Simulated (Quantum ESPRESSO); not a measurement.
# puckered GeSe, 1 layer: a series in strain along the first axis, part 4 of 7

What law, if any, do the results for puckered GeSe, 1 layer follow against strain along the first axis?

Quantum ESPRESSO 7.5; plane-wave DFT, PBE, GBRV ultrasoft pseudopotentials.

So far. Step 2 (Variable-cell relaxation of the reference):  The last row is no step: it is a fresh SCF in the final cell with a new plane-wave basis, -0 meV from the row before. Step 3 (Relaxing the ions, -4 %): The relaxation lowers the energy by 5 meV an atom.

## Step 6: Bands along a path, -4 %

Bands along a path place the edges.

m0.bands.in reads:

```
&control
  prefix = 'm0.bands'
  outdir = './out'
  pseudo_dir = './pseudo'
  calculation = 'bands'
/
&system
  ibrav = 0
  nat = 4
  ntyp = 2
  ecutwfc = 40
  ecutrho = 200
  occupations = 'smearing'
  smearing = 'fd'
  degauss = 0.002
  nbnd = 26
/
&electrons
  conv_thr = 1e-07
  mixing_beta = 0.4
  electron_maxstep = 120
  mixing_mode = 'plain'
/
ATOMIC_SPECIES
  Ge  72.6300  ge_pbe_v1.4.uspp.F.UPF
  Se  78.9710  se_pbe_v1.uspp.F.UPF
CELL_PARAMETERS angstrom
  4.11531745056000 0.00000000000000 0.00000000000000
  0.00000000000000 3.97134364500000 0.00000000000000
  0.00000000000000 0.00000000000000 17.59600000000000
ATOMIC_POSITIONS crystal
  Ge  0.033395977500 0.000000000000 0.432327530200
  Se  0.466604022500 0.500000000000 0.424135157700
  Se  0.966604022500 0.000000000000 0.575864842300
  Ge  0.533395977500 0.500000000000 0.567672469800
K_POINTS crystal_b
5
  0.0000000000 0.0000000000 0.0000000000 12
  0.5000000000 0.0000000000 0.0000000000 12
  0.5000000000 0.5000000000 0.0000000000 12
  0.0000000000 0.5000000000 0.0000000000 12
  0.0000000000 0.0000000000 0.0000000000 1
```

On the command line:

```sh
> cp -r out/m0.scf.save out/m0.bands.save
> cp out/m0.scf.xml out/m0.bands.xml
> OMP_NUM_THREADS=1 mpirun -n 4 pw.x -nk 4 -in m0.bands.in > m0.bands.out
```

The program printed:

```text
[banner, memory and clock lines left out]
Program PWSCF v.7.5 starts

          URL

     Atomic positions and unit cell read from directory:
     ./out/m0.bands.save/

     Message from routine setup:
     using ibrav=0 with symmetry is DISCOURAGED, use correct ibrav instead

     G-vector sticks info

     bravais-lattice index     =            0
     lattice parameter (alat)  =       7.7768  a.u.
     unit-cell volume          =    1940.6685 (a.u.)^3
     number of atoms/cell      =            4
     number of atomic types    =            2
     number of electrons       =        40.00
     number of Kohn-Sham states=           26
     kinetic-energy cutoff     =      40.0000  Ry
     charge density cutoff     =     200.0000  Ry
     Exchange-correlation= SLA  PW   PBE  PBE
                           (   1   4   3   4   0   0   0)

     celldm(1)=   7.776823  celldm(2)=   0.000000  celldm(3)=   0.000000
     celldm(4)=   0.000000  celldm(5)=   0.000000  celldm(6)=   0.000000

     crystal axes: (cart. coord. in units of alat)
               a(1) = (   1.000000   0.000000   0.000000 )
               a(2) = (   0.000000   0.965015   0.000000 )
               a(3) = (   0.000000   0.000000   4.275733 )

     reciprocal axes: (cart. coord. in units 2 pi/alat)
               b(1) = (  1.000000  0.000000  0.000000 )
               b(2) = (  0.000000  1.036253  0.000000 )
               b(3) = (  0.000000  0.000000  0.233878 )

     PseudoPot. # 1 for Ge read from file:
     ./pseudo/ge_pbe_v1.4.uspp.F.UPF
     Pseudo is Ultrasoft + core correction, Zval = 14.0
     Generated by new atomic code, or converted to UPF format
     Using radial grid of  873 points,  6 beta functions with:
                l(1) =   0
                l(2) =   0
                l(3) =   1
                l(4) =   1
                l(5) =   2
                l(6) =   2
     Q(r) pseudized with  8 coefficients,  rinner =    1.400   1.400   1.400
                                                       1.400   1.400

     PseudoPot. # 2 for Se read from file:
     ./pseudo/se_pbe_v1.uspp.F.UPF
     Pseudo is Ultrasoft + core correction, Zval =  6.0
     Generated by new atomic code, or converted to UPF format
     Using radial grid of  877 points,  6 beta functions with:
                l(1) =   0
                l(2) =   0
                l(3) =   1
                l(4) =   1
                l(5) =   2
                l(6) =   2
     Q(r) pseudized with  8 coefficients,  rinner =    1.300   1.300   1.300
                                                       1.300   1.300

     atomic species   valence    mass     pseudopotential
     Ge               14.00    72.63000     Ge( 1.00)
     Se                6.00    78.97100     Se( 1.00)

      4 Sym. Ops. (no inversion) found ( 2 have fractional translation)

   Cartesian axes

     site n.     atom                  positions (alat units)
         1        Ge     tau(   1) = (   0.0333960   0.0000000   1.8485172  )
         2        Se     tau(   2) = (   0.4666040   0.4825076   1.8134888  )
         3        Se     tau(   3) = (   0.9666040   0.0000000   2.4622445  )
         4        Ge     tau(   4) = (   0.5333960   0.4825076   2.4272161  )

     number of k points=    49  Fermi-Dirac smearing, width (Ry)=  0.0020
                       cart. coord. in units 2pi/alat
        k(    1) = (   0.0000000   0.0000000   0.0000000), wk =   0.0408163
        k(    2) = (   0.0416667   0.0000000   0.0000000), wk =   0.0408163
        k(    3) = (   0.0833333   0.0000000   0.0000000), wk =   0.0408163
        k(    4) = (   0.1250000   0.0000000   0.0000000), wk =   0.0408163
        k(    5) = (   0.1666667   0.0000000   0.0000000), wk =   0.0408163
        k(    6) = (   0.2083333   0.0000000   0.0000000), wk =   0.0408163
        k(    7) = (   0.2500000   0.0000000   0.0000000), wk =   0.0408163
        k(    8) = (   0.2916667   0.0000000   0.0000000), wk =   0.0408163
        k(    9) = (   0.3333333   0.0000000   0.0000000), wk =   0.0408163
        k(   10) = (   0.3750000   0.0000000   0.0000000), wk =   0.0408163
        k(   11) = (   0.4166667   0.0000000   0.0000000), wk =   0.0408163
        k(   12) = (   0.4583333   0.0000000   0.0000000), wk =   0.0408163
        k(   13) = (   0.5000000   0.0000000   0.0000000), wk =   0.0408163
        k(   14) = (   0.5000000   0.0431772   0.0000000), wk =   0.0408163
        k(   15) = (   0.5000000   0.0863544   0.0000000), wk =   0.0408163
        k(   16) = (   0.5000000   0.1295316   0.0000000), wk =   0.0408163
        k(   17) = (   0.5000000   0.1727089   0.0000000), wk =   0.0408163
        k(   18) = (   0.5000000   0.2158861   0.0000000), wk =   0.0408163
        k(   19) = (   0.5000000   0.2590633   0.0000000), wk =   0.0408163
        k(   20) = (   0.5000000   0.3022405   0.0000000), wk =   0.0408163
        k(   21) = (   0.5000000   0.3454177   0.0000000), wk =   0.0408163
        k(   22) = (   0.5000000   0.3885949   0.0000000), wk =   0.0408163
        k(   23) = (   0.5000000   0.4317722   0.0000000), wk =   0.0408163
        k(   24) = (   0.5000000   0.4749494   0.0000000), wk =   0.0408163
        k(   25) = (   0.5000000   0.5181266   0.0000000), wk =   0.0408163
        k(   26) = (   0.4583333   0.5181266   0.0000000), wk =   0.0408163
        k(   27) = (   0.4166667   0.5181266   0.0000000), wk =   0.0408163
        k(   28) = (   0.3750000   0.5181266   0.0000000), wk =   0.0408163
        k(   29) = (   0.3333333   0.5181266   0.0000000), wk =   0.0408163
        k(   30) = (   0.2916667   0.5181266   0.0000000), wk =   0.0408163
        k(   31) = (   0.2500000   0.5181266   0.0000000), wk =   0.0408163
        k(   32) = (   0.2083333   0.5181266   0.0000000), wk =   0.0408163
        k(   33) = (   0.1666667   0.5181266   0.0000000), wk =   0.0408163
        k(   34) = (   0.1250000   0.5181266   0.0000000), wk =   0.0408163
        k(   35) = (   0.0833333   0.5181266   0.0000000), wk =   0.0408163
        k(   36) = (   0.0416667   0.5181266   0.0000000), wk =   0.0408163
        k(   37) = (   0.0000000   0.5181266   0.0000000), wk =   0.0408163
        k(   38) = (   0.0000000   0.4749494   0.0000000), wk =   0.0408163
        k(   39) = (   0.0000000   0.4317722   0.0000000), wk =   0.0408163
        k(   40) = (   0.0000000   0.3885949   0.0000000), wk =   0.0408163
        k(   41) = (   0.0000000   0.3454177   0.0000000), wk =   0.0408163
        k(   42) = (   0.0000000   0.3022405   0.0000000), wk =   0.0408163
        k(   43) = (   0.0000000   0.2590633   0.0000000), wk =   0.0408163
        k(   44) = (   0.0000000   0.2158861   0.0000000), wk =   0.0408163
[...]
4.8491   4.8491

          k = 0.5000 0.4749 0.0000 (  8242 PWs)   bands (ev):

   -25.2806 -25.2806 -25.2689 -25.2689 -25.2581 -25.2581 -25.2528 -25.2528
   -25.2439 -25.2439 -13.3781 -13.3781  -8.2418  -8.2418  -5.8932  -5.8932
    -4.4965  -4.4965  -2.6717  -2.6717   2.5215   2.5215   4.1172   4.1172
     5.0707   5.0707

          k = 0.5000 0.5181 0.0000 (  8272 PWs)   bands (ev):

   -25.2807 -25.2807 -25.2689 -25.2689 -25.2581 -25.2581 -25.2528 -25.2528
   -25.2439 -25.2439 -13.3690 -13.3690  -8.2281  -8.2281  -5.9158  -5.9158
    -4.5457  -4.5457  -2.6692  -2.6692   2.5268   2.5268   4.1052   4.1052
     5.1462   5.1462

          k = 0.4583 0.5181 0.0000 (  8240 PWs)   bands (ev):

   -25.2807 -25.2807 -25.2689 -25.2689 -25.2581 -25.2581 -25.2528 -25.2528
   -25.2439 -25.2439 -13.3752 -13.3752  -8.2493  -8.2493  -5.8799  -5.8799
    -4.5091  -4.5091  -2.6703  -2.6703   2.5185   2.5185   4.1196   4.1196
     5.0558   5.0558

          k = 0.4167 0.5181 0.0000 (  8256 PWs)   bands (ev):

   -25.2805 -25.2805 -25.2688 -25.2688 -25.2583 -25.2583 -25.2527 -25.2527
   -25.2439 -25.2439 -13.3932 -13.3932  -8.3088  -8.3088  -5.7748  -5.7748
    -4.4033  -4.4033  -2.6715  -2.6715   2.4929   2.4929   4.1586   4.1586
     4.8013   4.8013

          k = 0.3750 0.5181 0.0000 (  8250 PWs)   bands (ev):

   -25.2802 -25.2802 -25.2688 -25.2688 -25.2587 -25.2587 -25.2527 -25.2527
   -25.2440 -25.2440 -13.4216 -13.4216  -8.3965  -8.3965  -5.6064  -5.6064
    -4.2403  -4.2403  -2.6656  -2.6656   2.4485   2.4485   4.1717   4.1717
     4.4615   4.4615

          k = 0.3333 0.5181 0.0000 (  8256 PWs)   bands (ev):

   -25.2798 -25.2798 -25.2687 -25.2687 -25.2591 -25.2591 -25.2526 -25.2526
   -25.2441 -25.2441 -13.4577 -13.4577  -8.5006  -8.5006  -5.3821  -5.3821
    -4.0402  -4.0402  -2.6393  -2.6393   2.3849   2.3849   3.8385   3.8385
     4.3703   4.3703

          k = 0.2917 0.5181 0.0000 (  8258 PWs)   bands (ev):

   -25.2794 -25.2794 -25.2686 -25.2686 -25.2596 -25.2596 -25.2525 -25.2525
   -25.2441 -25.2441 -13.4989 -13.4989  -8.6104  -8.6104  -5.1091  -5.1091
    -3.8325  -3.8325  -2.5698  -2.5698   2.2997   2.2997   3.3132   3.3132
     4.3205   4.3205

          k = 0.2500 0.5181 0.0000 (  8272 PWs)   bands (ev):

   -25.2790 -25.2790 -25.2686 -25.2686 -25.2601 -25.2601 -25.2524 -25.2524
   -25.2442 -25.2442 -13.5419 -13.5419  -8.7175  -8.7175  -4.7955  -4.7955
    -3.6528  -3.6528  -2.4283  -2.4283   2.1727   2.1727   2.7832   2.7832
     4.0467   4.0467

          k = 0.2083 0.5181 0.0000 (  8304 PWs)   bands (ev):

   -25.2785 -25.2785 -25.2685 -25.2685 -25.2606 -25.2606 -25.2522 -25.2522
   -25.2443 -25.2443 -13.5839 -13.5839  -8.8158  -8.8158  -4.4526  -4.4526
    -3.5229  -3.5229  -2.1990  -2.1990   1.8975   1.8975   2.3988   2.3988
     3.5911   3.5911

          k = 0.1667 0.5181 0.0000 (  8290 PWs)   bands (ev):

   -25.2781 -25.2781 -25.2684 -25.2684 -25.2611 -25.2611 -25.2521 -25.2521
   -25.2444 -25.2444 -13.6221 -13.6221  -8.9009  -8.9009  -4.1025  -4.1025
    -3.4268  -3.4268  -1.9018  -1.9018   1.4382   1.4382   2.2323   2.2323
     3.0625   3.0625

          k = 0.1250 0.5181 0.0000 (  8266 PWs)   bands (ev):

   -25.2777 -25.2777 -25.2684 -25.2684 -25.2616 -25.2616 -25.2520 -25.2520
   -25.2445 -25.2445 -13.6542 -13.6542  -8.9697  -8.9697  -3.8030  -3.8030
    -3.3011  -3.3011  -1.5893  -1.5893   0.9879   0.9879   2.1310   2.1310
     2.5251   2.5251

          k = 0.0833 0.5181 0.0000 (  8246 PWs)   bands (ev):

   -25.2774 -25.2774 -25.2683 -25.2683 -25.2619 -25.2619 -25.2519 -25.2519
   -25.2445 -25.2445 -13.6785 -13.6785  -9.0202  -9.0202  -3.6439  -3.6439
    -3.0658  -3.0658  -1.3472  -1.3472   0.6868   0.6868   1.8841   1.8841
     2.1714   2.1714

          k = 0.0417 0.5181 0.0000 (  8250 PWs)   bands (ev):

   -25.2772 -25.2772 -25.2683 -25.2683 -25.2621 -25.2621 -25.2519 -25.2519
   -25.2445 -25.2445 -13.6935 -13.6935  -9.0510  -9.0510  -3.5919  -3.5919
    -2.8012  -2.8012  -1.2635  -1.2635   0.6589   0.6589   1.4121   1.4121
     2.1070   2.1070

          k = 0.0000 0.5181 0.0000 (  8244 PWs)   bands (ev):

   -25.2772 -25.2772 -25.2683 -25.2683 -25.2622 -25.2622 -25.2518 -25.2518
   -25.2446 -25.2446 -13.6987 -13.6987  -9.0613  -9.0613  -3.5802  -3.5802
    -2.6805  -2.6805  -1.2732  -1.2732   0.8150   0.8150   1.0921   1.0921
     2.0929   2.0929

          k = 0.0000 0.4749 0.0000 (  8254 PWs)   bands (ev):

   -25.2772 -25.2770 -25.2688 -25.2679 -25.2627 -25.2617 -25.2522 -25.2515
   -25.2450 -25.2441 -13.8299 -13.5860  -9.1540  -8.9136  -3.7616  -3.4179
    -2.8479  -2.5405  -1.5132  -1.0416   0.5749   0.9886   1.0988   1.2862
     1.8765   2.3505

          k = 0.0000 0.4318 0.0000 (  8269 PWs)   bands (ev):

   -25.2771 -25.2768 -25.2694 -25.2677 -25.2633 -25.2612 -25.2524 -25.2511
   -25.2456 -25.2438 -13.9724 -13.4979  -9.1860  -8.7189  -3.9447  -3.3089
    -3.0151  -2.4448  -1.7162  -0.8926   0.4635   0.9838   1.3043   1.5741
     1.7768   2.6307

          k = 0.0000 0.3886 0.0000 (  8281 PWs)   bands (ev):

   -25.2769 -25.2766 -25.2701 -25.2677 -25.2638 -25.2607 -25.2526 -25.2506
   -25.2461 -25.2435 -14.1192 -13.4378  -9.1557  -8.4867  -4.1188  -3.3337
    -3.1175  -2.4012  -1.8478  -0.9042   0.5552   1.0843   1.2854   1.8740
     1.9934   2.9233

          k = 0.0000 0.3454 0.0000 (  8293 PWs)   bands (ev):

   -25.2767 -25.2764 -25.2707 -25.2678 -25.2643 -25.2602 -25.2528 -25.2501
   -25.2467 -25.2433 -14.2640 -13.4055  -9.0664  -8.2273  -4.2757  -3.4811
    -3.1767  -2.4063  -1.8899  -1.0541   0.8214   1.1724   1.2856   2.1718
     2.3849   3.2195

          k = 0.0000 0.3022 0.0000 (  8281 PWs)   bands (ev):

   -25.2763 -25.2763 -25.2713 -25.2680 -25.2648 -25.2598 -25.2529 -25.2496
   -25.2473 -25.2432 -14.4014 -13.3975  -8.9265  -7.9519  -4.4089  -3.6447
    -3.2799  -2.4475  -1.8596  -1.2678   1.0686   1.1797   1.5723   2.4805
     2.8032   3.5089

          k = 0.0000 0.2591 0.0000 (  8287 PWs)   bands (ev):

   -25.2764 -25.2759 -25.2716 -25.2683 -25.2652 -25.2594 -25.2530 -25.2491
   -25.2479 -25.2431 -14.5272 -13.4079  -8.7486  -7.6733  -4.5122  -3.7955
    -3.4176  -2.5095  -1.7953  -1.5027   0.9937   1.5784   1.9222   2.7515
     3.2253   3.7420

          k = 0.0000 0.2159 0.0000 (  8307 PWs)   bands (ev):

   -25.2768 -25.2755 -25.2716 -25.2687 -25.2656 -25.2591 -25.2530 -25.2487
   -25.2484 -25.2430 -14.6383 -13.4297  -8.5486  -7.4057  -4.5803  -3.9250
    -3.5667  -2.5780  -1.7407  -1.7278   0.9495   1.9887   2.3083   2.9096
     3.6003   3.6326

          k = 0.0000 0.1727 0.0000 (  8297 PWs)   bands (ev):

   -25.2772 -25.2752 -25.2715 -25.2691 -25.2660 -25.2589 -25.2529 -25.2489
   -25.2482 -25.2430 -14.7321 -13.4565  -8.3442  -7.1649  -4.6096  -4.0285
    -3.7121  -2.6413  -1.9728  -1.6726   0.9312   2.3843   2.7003   2.8808
     3.4579   4.0008

          k = 0.0000 0.1295 0.0000 (  8299 PWs)   bands (ev):

   -25.2777 -25.2748 -25.2713 -25.2694 -25.2663 -25.2586 -25.2529 -25.2493
   -25.2479 -25.2430 -14.8068 -13.4829  -8.1549  -6.9659  -4.6014  -4.1028
    -3.8448  -2.6901  -2.1909  -1.6344   0.9303   2.7073   2.7272   3.0684
     3.3474   4.1427

          k = 0.0000 0.0864 0.0000 (  8293 PWs)   bands (ev):

   -25.2781 -25.2746 -25.2711 -25.2697 -25.2665 -25.2585 -25.2528 -25.2496
   -25.2476 -25.2430 -14.8610 -13.5046  -8.0005  -6.8200  -4.5667  -4.1456
    -3.9578  -2.7155  -2.3845  -1.6115   0.9376   2.5092   2.9694   3.2643
     3.3936   4.0716

          k = 0.0000 0.0432 0.0000 (  8289 PWs)   bands (ev):

   -25.2784 -25.2744 -25.2710 -25.2699 -25.2667 -25.2584 -25.2528 -25.2498
   -25.2474 -25.2430 -14.8938 -13.5187  -7.8989  -6.7324  -4.5278  -4.1573
    -4.0432  -2.7081  -2.5394  -1.6002   0.9453   2.3671   3.0911   3.2251
     3.6241   4.0280

          k = 0.0000 0.0000 0.0000 (  8291 PWs)   bands (ev):

   -25.2785 -25.2744 -25.2710 -25.2700 -25.2667 -25.2584 -25.2528 -25.2499
   -25.2474 -25.2431 -14.9049 -13.5236  -7.8634  -6.7034  -4.5108  -4.1520
    -4.0816  -2.6743  -2.6257  -1.5968   0.9485   2.3164   3.1208   3.2163
     3.7121   4.0134

     XML data file, pseudopotentials, collected wavefunctions

                                        0.00s GPU  (     650 calls)
```

Wall time 40 s (4 MPI ranks of Arm Neoverse V2, shared host); peak memory 0.41 GiB; 2.7 min of CPU time.

This step gave:

* valence top, on the run's zero: -0.5767 eV
* conduction bottom, on the run's zero: 0.4427 eV
* gap by band count: 1.019 eV

Band numbers count within the set of bands kept for display. The electronic bands at the labelled points (eV, zero at the highest filled level of the SCF mesh; v1 is the highest filled band, c1 the lowest empty one):

```tsv
point	v4	v3	v2	v1	c1	c2	c3	c4
Γ	-3.49	-2.08	-2.04	-1.01	1.54	2.91	3.71	3.81
halfway	-2.70	-1.84	-1.31	-0.76	1.61	2.14	2.59	3.22
X	-2.02	-2.02	-0.47	-0.47	1.48	1.48	1.88	1.88
halfway	-2.97	-2.97	-1.74	-1.74	2.81	2.81	3.47	3.47
S	-3.96	-3.96	-2.08	-2.08	3.12	3.12	4.69	4.69
halfway	-3.06	-3.06	-1.84	-1.84	2.76	2.76	3.37	3.37
Y	-2.09	-2.09	-0.68	-0.68	1.40	1.40	1.68	1.68
halfway	-2.83	-1.92	-1.21	-0.91	1.58	2.17	2.51	3.34
Γ	-3.49	-2.08	-2.04	-1.01	1.54	2.91	3.71	3.81
```

Along this path the valence top lies near X and the conduction bottom near X.

(Part 4 of 7 ends here.)

[Logs are printed without paths, hosts, clocks, repeated set-up lines and the standing remarks that a program may print on its own settings, such as how far it seeks lower states.]

[Hosts, paths, dates, database ids (printed as entryN), source tags and the programs' standing remarks are cut or masked in the printed files.]

[Maps of the electrostatic potential energy from the unnamed code leave out the sawtooth potential of an applied field or a dipole correction, so their vacuum need not be flat; planar profiles and work functions include it.]
